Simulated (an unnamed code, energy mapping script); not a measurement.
## Spin model of CoTe2 in the CdI2 structure from collinear orders

Aim: the exchange couplings of CoTe2 in the CdI2 structure from the energies of a few collinear orders, and the ordering temperature that they give.

Main program and level: unnamed code; PBE with U = 3.5 eV on Co d, ortho-atomic projectors; plane waves, U on orthogonalised atomic orbitals unless named otherwise, collinear spin, no spin–orbit coupling.

## 1. Set-up

The structure is trigonal, space group P-3m1 (No. 164). The conventional cell has a = 3.983 Å, b = 3.983 Å, c = 5.139 Å, α = 90.00°, β = 90.00°, γ = 120.00°. Co has 6 Te at 2.66 Å nearest. Nearest to Te lie 3 Co at 2.66 Å. CdI2 prototype, lattice guessed from radii. Farther neighbours and most contacts between anions are not listed.

This cell was built for the study (CdI2 prototype, lattice guessed from radii), not taken from an experiment; the compound need not form in this structure.

The cell was relaxed beforehand in the unnamed code under PBE with U = 2.8 eV on Co d, ortho-atomic projectors, D3(BJ) dispersion, from parallel moments.

A Hubbard U penalises fractional filling of the shell. It raises the cost of virtual hops to the neighbours, so couplings that rest on such hops usually weaken.

## 2. A first run with parallel moments

One run in the crystal's own cell, under PBE with U = 3.32 eV on Co d, ortho-atomic projectors, shows which elements keep a moment. Transition or f elements with 0.3 μB or more enter the spin model; moments induced on other atoms do not.

input.yaml reads:

```yaml
crystal:
  lattice:
    - [3.982714152, 2.9834e-05, 0.0]
    - [-1.991382913, 3.449116715, 0.0]
    - [0.0, 0.0, 5.139131776]
  atoms:
    - { symbol: Co, position: [0.0, 0.0, 0.0], spin: 3.0 }
    - { symbol: Te, position: [0.333333333, 0.666666667, 0.260670122] }
    - { symbol: Te, position: [0.666666667, 0.333333333, 0.739329878] }
magnetization:
  spin_polarized: true
kpoints:
  mp_grid: { grid: [8, 8, 5] }
hamiltonian:
  xc: pbe
  hubbard:
    sites: [{ species: Co, l: d, u_eff: 3.32 }]
    projectors: ortho-atomic
scf:
  occupations: { method: fermi_dirac, width: 0.05 }
output:
  eigenvalues: true
```

The run is started by

```bash
$ dft run input.yaml --threads 4 --pin off --max-ram 8192MiB --backend cpu --events-out ev --progress --plain --runs-dir out
```

Numbers of over 12 decimals in the logs are rounded to 6 here.

The log of the run:

```text
Engine: dft, aarch64-unknown-linux-gnu
Pseudopotentials: kind: paw
Pseudopotential: Co, paw, valence charge 17, recommended cutoff 420 eV (normal), Co.paw
Pseudopotential: Te, paw, valence charge 16, recommended cutoff 420 eV (normal), Te.paw
Functional definition: PBE
  parameter kappa = 0.804
  parameter beta = 0.066725
  exchange = pbe_x(kappa = kappa, mu = beta*pi^2/3)
  correlation = pbe_c(beta = beta)
Crystal: 3 atoms, lattice volume = 70.596 Å³
Basis set: ecut = 420 eV, 1409 PW (Γ)
Bands: 32, of which v1, the nominal top of the filled ones, is band 25 counted from 1 (24 counted from 0)
Symmetry: 12 space group operations
Space group: P-3m1 (ITA 164), of the structure as read, at distance tolerance 4.1e-5 Å
Magnetic group: BNS 164.85 (UNI 1315), of the structure as read, at distance tolerance 4.1e-5 Å
k-points: 40 of 320
Non-local potential: Co, projectors of the file, l = 0: 3, l = 1: 2, l = 2: 3, l = 3: 1
Non-local potential: Te, projectors of the file, l = 0: 2, l = 1: 2, l = 2: 2, l = 3: 2
PAW form: soft (Blöchl's): semilocal exchange-correlation on the pseudo side does not see the compensation charge
PAW one-centre angular grid: Co, 590 points (default); XC on 64 Gauss nodes
PAW one-centre angular grid: Te, 590 points (default); XC on 64 Gauss nodes
Initial density: superposition of atomic densities (chi_scale 0.1, normalization cell)
Starting moments: Σ|m| = 3 μB on 1 of 3 sites
Initial wavefunctions: pseudopotential atomic-orbital guess
Functional: x = pbe(κ = 0.804, μ = 0.219515), c = pbe(β = 0.066725)
SCF iter   1: F=—  HF=-19084.957945 eV  |F-HF|=—  |Δ(HF+E_count)|=         —  Δρ=2.02e-1 (↑2.54e-2 ↓2.02e-1)  dr2=2.82e1  dr2_m=7.52e0  M=0.549 μB ∫|m|=0.978 μB  β_m=0.30  ethr=3.10e-3  ⟨swp⟩=6.7  Hψ=10799  notcnv=0  defer=13
preconditioner: auto → Kerker (q_TF=auto, 2.567 Å⁻¹)  [metal: Δε(μ)=0.024 eV  Ē_g=9.994 eV  σ=0.050 eV  W_gap=0.12  n_scr=22 (ndim 8)  ℏωp=20.3 eV  f_vac=0.001  D(μ)=1.78/eV (n_scr^D=8)]
spin=Collinear: Kerker preconditioning applied to the charge; magnetization (m = ρ↑ − ρ↓) channel mixes plain (no charge-response kernel on spin).
SCF iter   2: F=—  HF=-19084.470900 eV  |F-HF|=—  |Δ(HF+E_count)|=   4.87e-1  Δρ=7.48e-2 (↑7.22e-2 ↓7.48e-2)  dr2=8.15e0  dr2_m=4.42e-2  M=1.918 μB ∫|m|=2.456 μB  β_m=1.00  ethr=3.10e-3  ⟨swp⟩=3.2  Hψ=6090  notcnv=0  defer=135
SCF iter   3: F=—  HF=-19083.847424 eV  |F-HF|=—  |Δ(HF+E_count)|=   6.23e-1  Δρ=6.28e-2 (↑3.20e-2 ↓6.28e-2)  dr2=2.58e0  dr2_m=1.34e0  M=0.935 μB ∫|m|=1.686 μB  β_m=0.30  ethr=3.10e-3  ⟨swp⟩=2.3  Hψ=5668  notcnv=0  defer=127
[...]
SCF iter  19: F=—  HF=-19084.342103 eV  |F-HF|=—  |Δ(HF+E_count)|=   8.61e-7  Δρ=2.21e-5 (↑8.11e-6 ↓2.21e-5)  dr2=4.79e-7  dr2_m=3.51e-8  M=1.432 μB ∫|m|=2.101 μB  β_m=0.87  ethr=1.60e-9  ⟨swp⟩=2.1  Hψ=3292  notcnv=0  defer=132
SCF iter  20: F=-19084.342103 eV  HF=-19084.342103 eV  |F-HF|=7.71e-10  |Δ(HF+E_count)|=   1.61e-8  Δρ=1.90e-6 (↑1.71e-6 ↓1.90e-6)  dr2=1.95e-8  dr2_m=3.69e-11  M=1.432 μB ∫|m|=2.101 μB  ethr=2.04e-10  ⟨swp⟩=8.5  Hψ=8925  notcnv=0
SCF 1 converged in 20 iterations: F = -19084.342103 eV  dr2 = 1.95e-8
[...]
Symmetry: 4 space group operations
k-points: 93 of 320
[...]
Starting moments: Σ|m| = 3 μB on 1 of 3 sites; this step starts from the density that it was given
[...]
spin=Collinear: Kerker preconditioning applied to the charge; magnetization (m = ρ↑ − ρ↓) channel mixes plain (no charge-response kernel on spin).
[...]
an SCF along what the orbitals of the run's state read of its open shells (or to have them read: on a GPU, or by another smearing), with 8 of the crystal's symmetry operations given up (93 k-points in place of 40), reached no lower state that the run goes on to. This is no proof of a minimum
SCF converged after 20 iterations
Magnetization: 1.4316 μB (25.2158 up, 23.7842 down)
Absolute magnetization: 2.1024 μB (∫|ρ↑−ρ↓|, with the PAW one-centre terms)
Spin contamination: 0.2592 ħ² per cell (⟨S²⟩ above its minimum at these occupations)
Per-site moments (μB) at R_I (Å): [(1.723816, 1.097739), (-0.093288, 1.097739), (-0.093288, 1.097739)]
Free energy (F): -19084.342103 eV
Harris-Foulkes:  -19084.342103 eV  (|F-HF|=7.71e-10)
Internal energy: -19084.328634 eV  (E = F + TS)
E sigma→0 (E₀):  -19084.335368 eV
Entropy (-TS):   -0.013469 eV (-4.490 meV/atom)
Fermi energy:    11.678859 eV
--- Per-component energies (eV) ---
  E_band       = -801.957987
  E_kinetic    = 812.247277
  E_local      = -6128.099891  (includes V_loc(G=0)·N_el)
  E_nonlocal   = -157.867927
  E_hartree    = 3174.875722
  E_xc         = -406.102345
  E_vxc        = -411.515971  (∫ρ·V_xc dr)
  E_hubbard    = 1.345240  (on-site DFT+U / exact-exchange correction)
  E_vhub       = -10.270059  (the Hubbard potential's part of the band-sum identity)
  E_paw        = -10844.675418  (= ΣΔE_a)
  E_vpaw       = -1256.194405  (= ΣTr[D̂ρ^β])
  E_aug_tail   = -0.000331  (compensation charges beyond the density's cutoff)
  E_ewald      = -5536.050961
  E_smearing   = -0.013469  (= −TS)
  E_closure    = 0.000000  (closes the sum)
  Σ components = -19084.342103   (vs F -19084.342103, Δ=0.00e0)
--- Band table (eV; the first three rows and the last of 80) ---
  k-point 0 ↑: bands = [... 21 lower, 8.2272, 11.9980, 11.9980, 12.0227, 12.0227, 14.1804, 15.0715, 16.5557, ... 3 higher]
  k-point 1 ↑: bands = [... 21 lower, 8.2708, 11.5630, 11.5630, 12.5379, 12.5379, 13.2218, 15.3289, 16.9815, ... 3 higher]
  k-point 2 ↑: bands = [... 21 lower, 9.5006, 11.2975, 11.2975, 11.3994, 12.9560, 12.9560, 16.0807, 17.0837, ... 3 higher]
  k-point 39 ↓: bands = [... 21 lower, 9.7018, 10.6058, 10.6417, 13.0097, 13.8590, 14.3687, 17.9840, 18.5952, ... 3 higher]
Occupation matrices written to <dir>
```

It took 20 s on 4 threads of Arm Neoverse V2, shared host; peak memory 1.3 GiB.

In the SCF lines HF is the Harris–Foulkes energy and dr2 the Hartree energy of the density residual, in eV; the loop may stop once dr2 is under the threshold and the program's other checks hold. Hψ counts applications of the Hamiltonian.

Spin moment in the sphere by atom:

```tsv
atom	spin moment in the sphere (μB)
Co1	1.72
Te2	-0.09
Te3	-0.09
```

The run ends ferromagnetic; Co carries the moments.

## 3. Seed run in the crystal's own cell

A corrected shell can settle in several orbital fillings. One parallel run, with an occupation width a fifth wider than the orders use, therefore is to supply the occupation matrices. All orders start from them.

input.yaml, the sections that differ from step 2:

```yaml
kpoints:
  mp_grid: { grid: [7, 7, 5] }
hamiltonian:
  xc: pbe
  hubbard:
    sites: [{ species: Co, l: d, u_eff: 3.5 }]
    projectors: ortho-atomic
scf:
  occupations: { method: fermi_dirac, width: 0.06 }
# crystal, magnetization, output: as in step 2
```

The log of the run:

```text
[...]
Crystal: 3 atoms, lattice volume = 70.596 Å³
Basis set: ecut = 420 eV, 1409 PW (Γ)
Bands: 32, of which v1, the nominal top of the filled ones, is band 25 counted from 1 (24 counted from 0)
Symmetry: 12 space group operations
[...]
k-points: 32 of 245
[...]
Starting moments: Σ|m| = 3 μB on 1 of 3 sites
[...]
SCF iter   1: F=—  HF=-19084.802503 eV  |F-HF|=—  |Δ(HF+E_count)|=         —  Δρ=2.00e-1 (↑2.50e-2 ↓2.00e-1)  dr2=2.78e1  dr2_m=7.37e0  M=0.580 μB ∫|m|=0.985 μB  β_m=0.30  ethr=3.10e-3  ⟨swp⟩=6.4  Hψ=8472  notcnv=0  defer=23
[...]
SCF iter  23: F=-19084.278807 eV  HF=-19084.278807 eV  |F-HF|=1.91e-9  |Δ(HF+E_count)|=   4.06e-8  Δρ=9.17e-7 (↑9.17e-7 ↓8.63e-7)  dr2=2.15e-9  dr2_m=4.06e-12  M=1.449 μB ∫|m|=2.127 μB  ethr=1.94e-11  ⟨swp⟩=1.1  Hψ=5919  notcnv=0
SCF 1 converged in 23 iterations: F = -19084.278807 eV  dr2 = 2.15e-9
[...]
Symmetry: 4 space group operations
k-points: 72 of 245
[...]
SCF 2 converged in 4 iterations: F = -19084.278807 eV  dr2 = 6.46e-8
[...]
SCF converged after 23 iterations
an eigenvalue changed by more than its tolerance at an iteration that met the thresholds in force, so the SCF went on 2 times, its first undamped step at iteration 21: the last check found none over its tolerance
Magnetization: 1.4489 μB (25.2245 up, 23.7755 down)
Absolute magnetization: 2.1286 μB (∫|ρ↑−ρ↓|, with the PAW one-centre terms)
[...]
Per-site moments (μB) at R_I (Å): [(1.744371, 1.097739), (-0.094574, 1.097739), (-0.094574, 1.097739)]
Free energy (F): -19084.278807 eV
[...]
Internal energy: -19084.264090 eV  (E = F + TS)
E sigma→0 (E₀):  -19084.271449 eV
Entropy (-TS):   -0.014717 eV (-4.906 meV/atom)
Fermi energy:    11.677519 eV
[...]
--- Band table (eV; the first three rows and the last of 64) ---
  k-point 0 ↑: bands = [... 21 lower, 8.1404, 11.9995, 11.9995, 12.0034, 12.0034, 14.1818, 15.0725, 16.5529, ... 3 higher]
  k-point 1 ↑: bands = [... 21 lower, 8.2329, 11.5596, 11.5596, 12.5248, 12.5248, 13.2231, 15.3294, 16.9787, ... 3 higher]
  k-point 2 ↑: bands = [... 21 lower, 9.4936, 11.2986, 11.2986, 11.3991, 12.9402, 12.9402, 16.0803, 17.0829, ... 3 higher]
  k-point 31 ↓: bands = [... 21 lower, 9.6402, 10.5806, 10.7069, 13.0700, 13.8776, 14.3865, 18.1938, 18.7563, ... 3 higher]
Occupation matrices written to <dir>
```

It took 15 s on 4 threads; peak memory 1.1 GiB.

This step gave:

* final state: ferromagnetic
* electrons in the corrected shells: 7.804 e
* largest moment: 1.744 μB

## 4. Order 1: parallel, cell A of 6 atoms

The parallel order is the zero of energy for this cell and mesh.

input.yaml reads:

```yaml
crystal:
  lattice:
    - [-3.982714152, -2.9834e-05, 0.0]
    - [0.0, 0.0, -5.139131776]
    - [5.1674e-05, -6.898263264, 0.0]
  atoms:
    - { symbol: Co, position: [0.5, 0.0, 0.5], spin: 3.0 }
    - { symbol: Co, position: [0.0, 0.0, 0.0], spin: 3.0 }
    - { symbol: Te, position: [0.500000001, 0.739329878, 0.166666666] }
    - { symbol: Te, position: [0.0, 0.739329878, 0.666666666] }
    - { symbol: Te, position: [0.0, 0.260670122, 0.333333334] }
    - { symbol: Te, position: [0.499999999, 0.260670122, 0.833333334] }
magnetization:
  spin_polarized: true
kpoints:
  mp_grid: { grid: [6, 5, 4] }
hamiltonian:
  xc: pbe
  hubbard:
    sites:
      - { species: Co, l: d, u_eff: 3.5 }
      - { site: 0, l: d, u_eff: 3.5, starting_ns: [{ spin: up, occupation_matrix: co1_major }, { spin: down, occupation_matrix: co1_minor }] }
      - { site: 1, l: d, u_eff: 3.5, starting_ns: [{ spin: up, occupation_matrix: co1_major }, { spin: down, occupation_matrix: co1_minor }] }
    projectors: ortho-atomic
    occupation_matrices:
      co1_major:
        matrix:
          - [0.991, 0.0, 0.0, 0.0, 0.0]
          - [0.0, 0.944, 0.0, 0.0, -0.033]
          - [0.0, 0.0, 0.944, -0.033, 0.0]
          - [0.0, 0.0, -0.033, 0.951, 0.0]
          - [0.0, -0.033, 0.0, 0.0, 0.951]
      co1_minor:
        matrix:
          - [0.044, 0.0, 0.0, 0.0, 0.0]
          - [0.0, 0.768, 0.0, 0.0, -0.226]
          - [0.0, 0.0, 0.768, -0.226, 0.0]
          - [0.0, 0.0, -0.226, 0.722, 0.0]
          - [0.0, -0.226, 0.0, 0.0, 0.722]
scf:
  occupations: { method: fermi_dirac, width: 0.05 }
output:
  eigenvalues: true
  write_density: true
  write_potential: true
  elf: true
  volumetric_format: npy
```

The log of the run:

```text
Warning: crystal.symmetry: narrowed to the stabiliser of the occupation matrices — unitary ops 8 → 4; lowered by the specified shells (site 0, l: d), (site 1, l: d); largest admitted image defect 4.4e-16, smallest excluded 1.0e-5 — at a rounding scale rather than a splitting's, so precision (not physics) most likely lowered the group: (i) a fixed point transcribed at too few decimals — re-emit the block at full precision (to 7 decimals or more, rounded to nearest) from a symmetrised source (a converged report's `n_mat` / `n_mat_spinor`) (of a frozen-density pass: in the run whose state it reads); [rest of the remark cut]
[...]
Crystal: 6 atoms, lattice volume = 141.192 Å³
Basis set: ecut = 420 eV, 2775 PW (Γ)
Bands: 63, of which v1, the nominal top of the filled ones, is band 49 counted from 1 (48 counted from 0)
Symmetry: 4 space group operations
k-points: 62 of 120
[...]
Starting moments: Σ|m| = 6 μB on 2 of 6 sites
[...]
SCF iter   1: F=—  HF=-38170.862666 eV  |F-HF|=—  |Δ(HF+E_count)|=         —  Δρ=1.82e-1 (↑2.33e-2 ↓1.82e-1)  dr2=4.45e1  dr2_m=1.22e1  M=1.694 μB ∫|m|=2.247 μB  β_m=0.30  ethr=3.10e-3  ⟨swp⟩=7.0  Hψ=30282  notcnv=0  defer=65
[...]
SCF iter  23: F=-38168.537768 eV  HF=-38168.537768 eV  |F-HF|=7.72e-8  |Δ(HF+E_count)|=   9.20e-6  Δρ=6.93e-6 (↑3.04e-6 ↓6.93e-6)  dr2=3.75e-8  dr2_m=1.53e-8  M=2.867 μB ∫|m|=4.258 μB  ethr=7.54e-11  ⟨swp⟩=6.9  Hψ=31517  notcnv=0
SCF 1 converged in 23 iterations: F = -38168.537768 eV  dr2 = 3.75e-8
[...]
SCF converged after 23 iterations
Magnetization: 2.8673 μB (50.4337 up, 47.5663 down)
Absolute magnetization: 4.2613 μB (∫|ρ↑−ρ↓|, with the PAW one-centre terms)
[...]
Per-site moments (μB) at R_I (Å): [(1.737726, 1.097739), (1.737726, 1.097739), (-0.096802, 1.097739), (-0.096802, 1.097739), (-0.096802, 1.097739), (-0.096802, 1.097739)]
Free energy (F): -38168.537768 eV
[...]
Internal energy: -38168.514687 eV  (E = F + TS)
E sigma→0 (E₀):  -38168.526228 eV
Entropy (-TS):   -0.023081 eV (-3.847 meV/atom)
Fermi energy:    11.725543 eV
[...]
--- Specified on-site occupations, and those of the state reported ---
  electrons in the specified blocks: 15.6100 specified, 15.6126 found
  site 1 (l=d) ↓: largest change of an orbital's occupation 0.0142; electrons 3.0240 specified, 3.0279 found; spectral distance 0.0048
[...]
site 0 (l=d) ↑: largest change of an orbital's occupation 0.0023; electrons 4.7810 specified, 4.7784 found; spectral distance 0.0023
[...]
--- Band table (eV; the first three rows and the last of 124) ---
  k-point 0 ↑: bands = [... 45 lower, 8.8620, 8.8689, 11.1884, 12.0010, 12.0024, 12.0062, 12.0073, 13.5896, ... 10 higher]
  k-point 1 ↑: bands = [... 45 lower, 9.2819, 9.7089, 10.4061, 10.9946, 11.8513, 11.9052, 12.8658, 13.5516, ... 10 higher]
  k-point 2 ↑: bands = [... 45 lower, 8.9886, 10.0494, 10.0494, 10.8333, 10.8333, 13.0889, 13.0889, 13.3673, ... 10 higher]
  k-point 61 ↓: bands = [... 45 lower, 10.5577, 10.9983, 10.9983, 12.8663, 12.8663, 13.4329, 13.4329, 13.9634, ... 10 higher]
Occupation matrices written to <dir>
```

It took 41 s on 4 threads; peak memory 1.1 GiB.

Spin moment in the sphere by atom:

```tsv
atom	spin moment in the sphere (μB)
Co1	1.74
Co2	1.74
Te3	-0.10
Te4	-0.10
Te5	-0.10
Te6	-0.10
```

The run ends ferromagnetic.

Spin density in the bc plane at fractional x = 0.000, with atoms of Co and Te within 0.2 Å of it.

Ten even steps from '_' (0.0 e/Å³) to '@' (5.2 e/Å³), each cell a mean:
```
==..______________________--
____________________________
____________________________
____________________________
____________________________
____________________________
____________________________
____________________________
____________________________
____________________________
____________________________
____________________________
____________________________
____________________________
____________________________
____________________________
..__________________________
@@--____________________..**
```
Columns run along b (5.1 Å), rows up along c (6.9 Å). Atoms in or near the plane, at fractional coordinates: Co at (0.00, 0.00), Te at (0.74, 0.67), Te at (0.26, 0.33).

ELF in the bc plane at fractional x = 0.000, with atoms of Co and Te within 0.2 Å of it. It is the smooth field of the valence electrons, not physical close to the nuclei.

Values, 18 rows by 14 columns, each cell a mean:
```
0.87 0.54 0.16 0.11 0.12 0.07 0.03 0.03 0.06 0.12 0.15 0.11 0.26 0.73
0.33 0.30 0.20 0.18 0.14 0.08 0.05 0.07 0.20 0.35 0.41 0.30 0.18 0.24
0.16 0.19 0.21 0.18 0.12 0.08 0.09 0.25 0.50 0.60 0.63 0.61 0.47 0.24
0.28 0.17 0.14 0.11 0.08 0.08 0.19 0.50 0.58 0.52 0.48 0.52 0.57 0.51
0.33 0.13 0.07 0.05 0.05 0.10 0.33 0.59 0.51 0.28 0.14 0.22 0.42 0.49
0.34 0.11 0.04 0.03 0.04 0.11 0.42 0.59 0.43 0.10 0.02 0.05 0.30 0.44
0.32 0.12 0.06 0.05 0.06 0.11 0.39 0.59 0.47 0.17 0.04 0.10 0.35 0.44
0.27 0.16 0.19 0.24 0.24 0.20 0.28 0.54 0.55 0.43 0.32 0.36 0.45 0.46
0.24 0.33 0.44 0.49 0.51 0.47 0.35 0.37 0.51 0.54 0.51 0.50 0.47 0.35
0.33 0.47 0.47 0.45 0.48 0.54 0.55 0.35 0.29 0.36 0.40 0.37 0.27 0.21
0.41 0.45 0.32 0.16 0.19 0.41 0.57 0.50 0.21 0.11 0.11 0.10 0.10 0.18
0.42 0.41 0.17 0.02 0.02 0.24 0.53 0.58 0.25 0.06 0.03 0.03 0.06 0.20
0.43 0.43 0.23 0.05 0.06 0.31 0.55 0.56 0.23 0.06 0.04 0.04 0.07 0.20
0.44 0.53 0.46 0.34 0.35 0.49 0.59 0.44 0.15 0.07 0.07 0.09 0.12 0.20
0.28 0.50 0.61 0.59 0.58 0.59 0.52 0.23 0.09 0.09 0.13 0.17 0.19 0.18
0.17 0.20 0.37 0.54 0.56 0.45 0.24 0.08 0.06 0.11 0.17 0.20 0.22 0.22
0.60 0.33 0.15 0.21 0.24 0.15 0.06 0.03 0.05 0.11 0.15 0.14 0.26 0.55
0.96 0.63 0.15 0.09 0.11 0.07 0.03 0.02 0.04 0.09 0.11 0.09 0.31 0.87
```
Columns run along b (5.1 Å), rows up along c (6.9 Å). Atoms in or near the plane, at fractional coordinates: Co at (0.00, 0.00), Te at (0.74, 0.67), Te at (0.26, 0.33).

(Continued in part 2 of 2.)

[Logs and program files are shortened in this print: banners, set-up blocks, solver, clock and traceback lines can be left out without a mark of their own.]

[Logs are printed without paths, hosts, clocks, repeated set-up lines and the standing remarks that a program may print on its own settings, such as how far it seeks lower states.]

[Hosts, paths, dates, database ids (printed as entryN), source tags and the programs' standing remarks are cut or masked in the printed files.]

[Where a cell is said to come from a database of computed structures, the database is the Materials Project.]
